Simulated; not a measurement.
# Scatterers in a linear Pd chain, part 2 of 4

Aim: how strongly do single defects scatter electrons in this chain?

DFT LDA, plane waves, PAW; relaxation of a chain's period (the session's first sound run).

So far. Step 2 (The relaxed wire): The cell's length comes to 2.323 Å with no moment.

## 3. The wire at its relaxed period

This step: DFT LDA, plane waves, PAW; channels and complex bands of a perfect chain.

At the relaxed period the Bloch states of the perfect chain are found at each energy: those that move forward count the open channels, and those that decay describe how a disturbance dies away inside the wire itself. An energy step of 0.035 eV is under the 0.039 eV that the program asks for its thermal average at 300 K.

input.yaml reads:

```yaml
crystal:
  lattice:
    - [7.5, 0.0, 0.0]
    - [0.0, 7.5, 0.0]
    - [0.0, 0.0, 2.3231948558]
  atoms:
    - { symbol: Pd, position: [0.5, 0.5, 0.0] }
kpoints:
  mp_grid: { grid: [1, 1, 35] }
scf:
  occupations: { method: fermi_dirac, width: 0.05 }
hamiltonian:
  xc: lda
output:
  transmission:
    e_range: [-2, 2]
    de: 0.035
    kmesh: [1, 1]
    reduced_basis: true
    leads: [[0, 0]]
```

Command:

```console
dft run input.yaml --threads 4 --pin off --max-ram 8192MiB --backend cpu --events-out ev --progress --plain --runs-dir out
```

Numbers of over 12 decimals in the logs are rounded to 6 here.

Output:

```text
[...]
Crystal: 1 atoms, lattice volume = 130.680 Å³
Basis set: ecut = 420 eV, 2527 PW (Γ)
Bands: 13, of which v1, the nominal top of the filled ones, is band 9 counted from 1 (8 counted from 0)
Symmetry: 16 space group operations
[...]
k-points: 18 of 35
[...]
SCF iter   1: F=—  HF=-6841.400045 eV  |F-HF|=—  |Δ(HF+E_count)|=         —  Δρ=1.13e-2  dr2=1.75e-1  ethr=1.77e-3  ⟨swp⟩=5.4  Hψ=1393  notcnv=0
[...]
SCF iter   7: F=-6841.366649 eV  HF=-6841.366649 eV  |F-HF|=3.67e-8  |Δ(HF+E_count)|=   1.80e-7  Δρ=6.15e-6  dr2=4.90e-8  ethr=5.56e-10  ⟨swp⟩=1.5  Hψ=549  notcnv=0
SCF 1 converged in 7 iterations: F = -6841.366649 eV  dr2 = 4.90e-8
[...]
transmission: 3 of 18 steps passed
transmission: 6 of 18 steps passed
[...]
transmission: 18 of 18 steps passed
SCF converged after 7 iterations
Free energy (F): -6841.366649 eV
[...]
Internal energy: -6841.347943 eV  (E = F + TS)
E sigma→0 (E₀):  -6841.357296 eV
Entropy (-TS):   -0.018706 eV (-18.706 meV/atom)
Fermi energy:    -2.903844 eV
[...]
--- Band table (eV; the first three rows and the last of 18) ---
  k-point 0: bands = [... 5 lower, -4.5725, -4.5682, -3.8200, -2.6371, -2.6371, 0.5318, 0.5318, 2.4606]
  k-point 1: bands = [... 5 lower, -4.5657, -4.5615, -3.8020, -2.6977, -2.6977, 0.5858, 0.5858, 2.4825]
  k-point 2: bands = [... 5 lower, -4.5455, -4.5414, -3.7477, -2.8676, -2.8676, 0.7377, 0.7377, 2.5481]
  k-point 17: bands = [... 5 lower, -6.6182, -3.6643, -3.6634, -2.6543, 2.5217, 6.2730, 7.4430, 7.4430]
--- Transmission ---
  basis      : 497 plane waves across, 3 finite elements along
  points     : 1, standing for a mesh of 1 x 1
  filling    : by the input's occupations and mesh, since the crystals that have channels conduct as metals do. If one of these is a semiconductor, that mesh has misplaced its level
  energies   : 115 from -2.000000 to 1.990000 eV about the Fermi level, 0.035000 eV apart; the leads are filled to 0.000000 eV, and channels, transmission and decay are at -0.005000 eV
  crystal 0  : Pd1, at the sites [0, 0], period 2.3232 Å: whole cells are its period
    offset         : up to 0.0000 Å between an atom of the period and one for which it stands
    filled         : 0.6 meV over the level at which it is neutral
    channels       : 4.000000e0 a spin
    conductance    : 5.5096e14 S/m² at 300 K; may be off by some 0.0 % by where its bands' edges are placed, 0.0 % from the distance to neutral
```

The job ended after 6 s (4 threads of Intel Xeon at 2.80GHz (Skylake/Cascade Lake), shared host; peak memory 0.45 GiB).

Reading the cycles: dr2 is the Hartree energy of the density residual (eV), the measure of convergence; HF is the Harris–Foulkes estimate of the energy, which meets the free energy F at convergence.

Numbers from this step:

| Item | Value |
| --- | --- |
| energy at zero smearing | -6841.3573 eV |
| channels at the energy nearest the Fermi level, one spin | 4 |
| conductance of the lead as this run defines it | 4.000 G₀ |
| band gap | 0 eV |

Table of open channels of the lead, one spin by energy, zero at the Fermi level:

| energy (eV) | open channels of the lead, one spin |
| --- | --- |
| -2.000 | 3 |
| -1.790 | 3 |
| -1.615 | 5 |
| -1.405 | 5 |
| -1.195 | 5 |
| -0.985 | 5 |
| -0.810 | 6 |
| -0.600 | 4 |
| -0.390 | 4 |
| -0.215 | 4 |
| -0.005 | 4 |
| 0.205 | 4 |
| 0.415 | 1 |
| 0.590 | 1 |
| 0.800 | 1 |
| 1.010 | 1 |
| 1.185 | 1 |
| 1.395 | 1 |
| 1.605 | 1 |
| 1.815 | 1 |

The slowest values at each energy, most degenerate partners merged, listed up to 1.5 1/Å. Table of Im kz of the slowest decaying states by energy, zero at the Fermi level:

| energy (eV) | decay 1 (Å⁻¹) | decay 2 (Å⁻¹) | decay 3 (Å⁻¹) | decay 4 (Å⁻¹) |
| --- | --- | --- | --- | --- |
| -2.000 | 0.515 | 0.520 | 0.600 | 1.39 |
| -1.790 | 0.321 | 0.327 | 0.539 | 1.37 |
| -1.615 | 0.482 | 1.35 | 1.38 | - |
| -1.405 | 0.403 | 1.33 | 1.36 | 1.48 |
| -1.195 | 0.304 | 1.31 | 1.34 | 1.46 |
| -0.985 | 0.151 | 1.29 | 1.31 | 1.44 |
| -0.810 | 1.28 | 1.30 | 1.43 | - |
| -0.600 | 0.334 | 0.335 | 1.26 | 1.27 |
| -0.390 | 0.491 | 0.491 | 1.23 | 1.25 |
| -0.215 | 0.580 | 1.22 | 1.23 | 1.37 |
| -0.005 | 0.662 | 0.662 | 1.20 | 1.21 |
| 0.205 | 0.727 | 0.727 | 1.18 | 1.19 |
| 0.415 | 0.117 | 0.162 | 0.781 | 1.15 |
| 0.590 | 0.168 | 0.235 | 0.820 | 0.820 |
| 0.800 | 0.208 | 0.299 | 0.861 | 0.861 |
| 1.010 | 0.237 | 0.351 | 0.897 | 0.897 |
| 1.185 | 0.254 | 0.388 | 0.923 | 0.923 |
| 1.395 | 0.269 | 0.427 | 0.952 | 0.952 |
| 1.605 | 0.279 | 0.461 | 0.978 | 0.978 |
| 1.815 | 0.284 | 0.491 | 0.985 | 1.00 |

By hand: the program gives 5.5096 × 10^14 S/m² over the cell's cross-section of 56.25 Å² = 5.625 × 10^-19 m², so one cell conducts 3.099 × 10^-4 S. Divided by G0 = 2e²/h = 7.748 × 10^-5 S this is 4.00 G0, a resistance of 3.23 kΩ.

At the computed energy nearest the Fermi level there are 4 channels a spin, and the thermal average gives 4.00 G₀.

## 4. Relaxing the junction

This step: DFT LDA, plane waves, PAW; relaxation of a junction in a chain, ends held.

System of this step: linear Pd chain, S set into the chain. The cell holds 13 atoms: 12 Pd and 1 S. Its edges and angles: a = 7.500 Å, b = 7.500 Å, c = 29.929 Å, α = 90.0°, β = 90.0°, γ = 90.0°. Regions: held atoms, 7 atoms (7 Pd); free atoms, 6 atoms (5 Pd and 1 S). Vacuum lies along a and b. The structure's axis is c.

6 atoms at the defect are free to relax, while 7 stay where the perfect chain has them, so that the ends still repeat as a lead.

input.yaml reads:

```yaml
crystal:
  lattice:
    - [7.5, 0.0, 0.0]
    - [0.0, 7.5, 0.0]
    - [0.0, 0.0, 29.9289382701]
  atoms:
    - { symbol: Pd, position: [0.5, 0.5, 0.0] }
    - { symbol: Pd, position: [0.5, 0.5, 0.077623698] }
    - { symbol: Pd, position: [0.5, 0.5, 0.155247395] }
    - { symbol: Pd, position: [0.5, 0.5, 0.232871093] }
    - { symbol: Pd, position: [0.5, 0.5, 0.310494791] }
    - { symbol: Pd, position: [0.5, 0.5, 0.388118488] }
    - { symbol: Pd, position: [0.5, 0.5, 0.465742186] }
    - { symbol: Pd, position: [0.5, 0.5, 0.611881512] }
    - { symbol: Pd, position: [0.5, 0.5, 0.689505209] }
    - { symbol: Pd, position: [0.5, 0.5, 0.767128907] }
    - { symbol: Pd, position: [0.5, 0.5, 0.844752605] }
    - { symbol: Pd, position: [0.5, 0.5, 0.922376302] }
    - { symbol: S, position: [0.5, 0.5, 0.543192311] }
kpoints:
  mp_grid: { grid: [1, 1, 3] }
scf:
  occupations: { method: fermi_dirac, width: 0.05 }
hamiltonian:
  xc: lda
relax:
  constraints: [{ sites: [0, 1, 2, 3, 9, 10, 11] }]
  f_tol: 0.03
  max_steps: 40
```

Output:

```text
[...]
Crystal: 13 atoms, lattice volume = 1683.503 Å³
Basis set: ecut = 420 eV, 32909 PW (Γ)
Bands: 134, of which v1, the nominal top of the filled ones, is band 111 counted from 1 (110 counted from 0)
Symmetry: 8 space group operations
[...]
k-points: 2 of 3 (time reversal used)
[...]
SCF iter   1: F=—  HF=-82967.285998 eV  |F-HF|=—  |Δ(HF+E_count)|=         —  Δρ=1.92e-2  dr2=2.78e1  ethr=1.77e-3  ⟨swp⟩=8.0  Hψ=1246  notcnv=0  defer=5
[...]
SCF iter  11: F=-82966.382486 eV  HF=-82966.382492 eV  |F-HF|=6.47e-6  |Δ(HF+E_count)|=   2.79e-6  Δρ=1.61e-5  dr2=7.83e-6  ethr=1.01e-8  ⟨swp⟩=4.0  Hψ=800  notcnv=0
SCF 1 converged in 11 iterations: F = -82966.382486 eV  dr2 = 7.83e-6
[...]
relax step   1: F+E_penalty+E_count = -82966.38248568 eV  Δ(F+E_penalty+E_count) = +0.000e0 eV  max|allowed force component| = 2.687e0 eV/Å  Δτ_max = 0.0000 Å  (11 SCF iters, dr2 threshold 2.25e-5 eV, accepted)
[...]
SCF iter   7: F=-82966.706411 eV  HF=-82966.706457 eV  |F-HF|=4.55e-5  |Δ(HF+E_count)|=   1.92e-6  Δρ=3.87e-5  dr2=5.41e-5  ethr=4.50e-8  ⟨swp⟩=3.0  Hψ=875  notcnv=0
SCF 2 converged in 7 iterations: F = -82966.706411 eV  dr2 = 5.41e-5
relax step   2: F+E_penalty+E_count = -82966.70641109 eV  Δ(F+E_penalty+E_count) = -3.239e-1 eV  max|allowed force component| = 1.059e0 eV/Å  Δτ_max = 0.0888 Å  (7 SCF iters, dr2 threshold 1.00e-4 eV, accepted)
SCF iter   1: F=—  HF=-82966.784256 eV  |F-HF|=—  |Δ(HF+E_count)|=         —  Δρ=4.74e-3  dr2=7.98e-1  ethr=2.03e-3  ⟨swp⟩=4.0  Hψ=557  notcnv=0  defer=15
[...]
SCF iter   7: F=-82966.749196 eV  HF=-82966.749215 eV  |F-HF|=1.88e-5  |Δ(HF+E_count)|=   5.37e-7  Δρ=2.44e-5  dr2=2.19e-5  ethr=3.16e-8  ⟨swp⟩=4.0  Hψ=763  notcnv=0
SCF 3 converged in 7 iterations: F = -82966.749196 eV  dr2 = 2.19e-5
relax step   3: F+E_penalty+E_count = -82966.74919570 eV  Δ(F+E_penalty+E_count) = -4.278e-2 eV  max|allowed force component| = 5.638e-2 eV/Å  Δτ_max = 0.0534 Å  (7 SCF iters, dr2 threshold 7.00e-5 eV, accepted)
SCF iter   1: F=—  HF=-82966.750621 eV  |F-HF|=—  |Δ(HF+E_count)|=         —  Δρ=5.47e-4  dr2=1.07e-2  ethr=4.76e-5  ⟨swp⟩=3.0  Hψ=354  notcnv=0  defer=15
[...]
SCF iter   8: F=-82966.749526 eV  HF=-82966.749526 eV  |F-HF|=2.41e-8  |Δ(HF+E_count)|=   9.52e-9  Δρ=9.34e-7  dr2=3.06e-8  ethr=4.50e-11  ⟨swp⟩=3.5  Hψ=723  notcnv=0
SCF 4 converged in 8 iterations: F = -82966.749526 eV  dr2 = 3.06e-8
relax step   4: F+E_penalty+E_count = -82966.74952577 eV  Δ(F+E_penalty+E_count) = -3.301e-4 eV  max|allowed force component| = 7.079e-3 eV/Å  Δτ_max = 0.0069 Å  (8 SCF iters, accepted)
SCF converged after 8 iterations
Free energy (F): -82966.749526 eV
[...]
Internal energy: -82966.520380 eV  (E = F + TS)
E sigma→0 (E₀):  -82966.634953 eV
Entropy (-TS):   -0.229146 eV (-17.627 meV/atom)
Fermi energy:    -2.983719 eV
[...]
--- Forces (eV/Å), atoms counted from 1 ---
  atom   1  Pd     0.00000000     0.00000000    -0.04715675
  atom   2  Pd     0.00000000     0.00000000     0.05023848
  atom   3  Pd    -0.00000000     0.00000000    -0.00888668
  atom   4  Pd     0.00000000     0.00000000     0.18978496
  atom   5  Pd     0.00000000     0.00000000     0.00521480
  atom   6  Pd     0.00000000     0.00000000     0.00707947
  atom   7  Pd    -0.00000000     0.00000000    -0.00156355
  atom   8  Pd    -0.00000000     0.00000000    -0.00043670
  atom   9  Pd    -0.00000000     0.00000000    -0.00135169
  atom  10  Pd     0.00000000     0.00000000    -0.42737232
  atom  11  Pd     0.00000000     0.00000000     0.25241109
  atom  12  Pd     0.00000000     0.00000000    -0.01609896
  atom  13  S     -0.00000000     0.00000000    -0.00185923
  max |Σ_I F_I| component: 2.92e-6 eV/Å
--- Relaxed structure (4 steps of the walk, 4 accepted, 0 SCFs on fresh bases) ---
  F+E_penalty+E_count = -82966.74952577 eV   max|allowed force component| = 7.079e-3 eV/Å
  atoms:
    - { symbol: Pd, position: [0.5, 0.5, 0.0] }
    - { symbol: Pd, position: [0.5, 0.5, 0.077623698] }
    - { symbol: Pd, position: [0.5, 0.5, 0.155247395] }
    - { symbol: Pd, position: [0.5, 0.5, 0.232871093] }
    - { symbol: Pd, position: [0.5, 0.5, 0.311896] }
    - { symbol: Pd, position: [0.5, 0.5, 0.391049] }
    - { symbol: Pd, position: [0.5, 0.5, 0.470129] }
    - { symbol: Pd, position: [0.5, 0.5, 0.608853] }
    - { symbol: Pd, position: [0.5, 0.5, 0.687980] }
    - { symbol: Pd, position: [0.5, 0.5, 0.767128907] }
    - { symbol: Pd, position: [0.5, 0.5, 0.844752605] }
    - { symbol: Pd, position: [0.5, 0.5, 0.922376] }
    - { symbol: S, position: [0.5, 0.5, 0.539488] }
```

Run time: 28 s. Hardware: 4 threads; peak memory 2 GiB.

Step by step:

| step | energy less that of the first step (eV) | largest force component (eV/Å) |
| --- | --- | --- |
| 1 | 0.0000 | 2.6866 |
| 2 | -0.3239 | 1.0586 |
| 3 | -0.3667 | 0.0564 |
| 4 | -0.3670 | 0.0071 |

Forces are held to the 8 operations that the run works with; a distortion that breaks them can't arise in this run.

The atoms that moved most (Å):

| atom | dx | dy | dz | length |
| --- | --- | --- | --- | --- |
| Pd7 | 0.000 | 0.000 | 0.131 | 0.131 |
| S13 | 0.000 | 0.000 | -0.111 | 0.111 |
| Pd8 | 0.000 | 0.000 | -0.091 | 0.091 |
| Pd6 | 0.000 | 0.000 | 0.088 | 0.088 |
| Pd9 | 0.000 | 0.000 | -0.046 | 0.046 |
| Pd5 | 0.000 | 0.000 | 0.042 | 0.042 |

This step gave:

| Item | Value |
| --- | --- |
| energy at zero smearing | -82966.6350 eV |

The largest force component on a free atom ends at 0.007 eV/Å, under the limit of 0.03. S ends nearest to Pd at 2.08 Å and Pd at 2.08 Å.

(Continued in part 3 of 4.)

[Logs are printed without paths, hosts, clocks, repeated set-up lines and the standing remarks that a program may print on its own settings, such as how far it seeks lower states.]

[Hosts, paths, dates, database ids (printed as entryN), source tags and the programs' standing remarks are cut or masked in the printed files.]
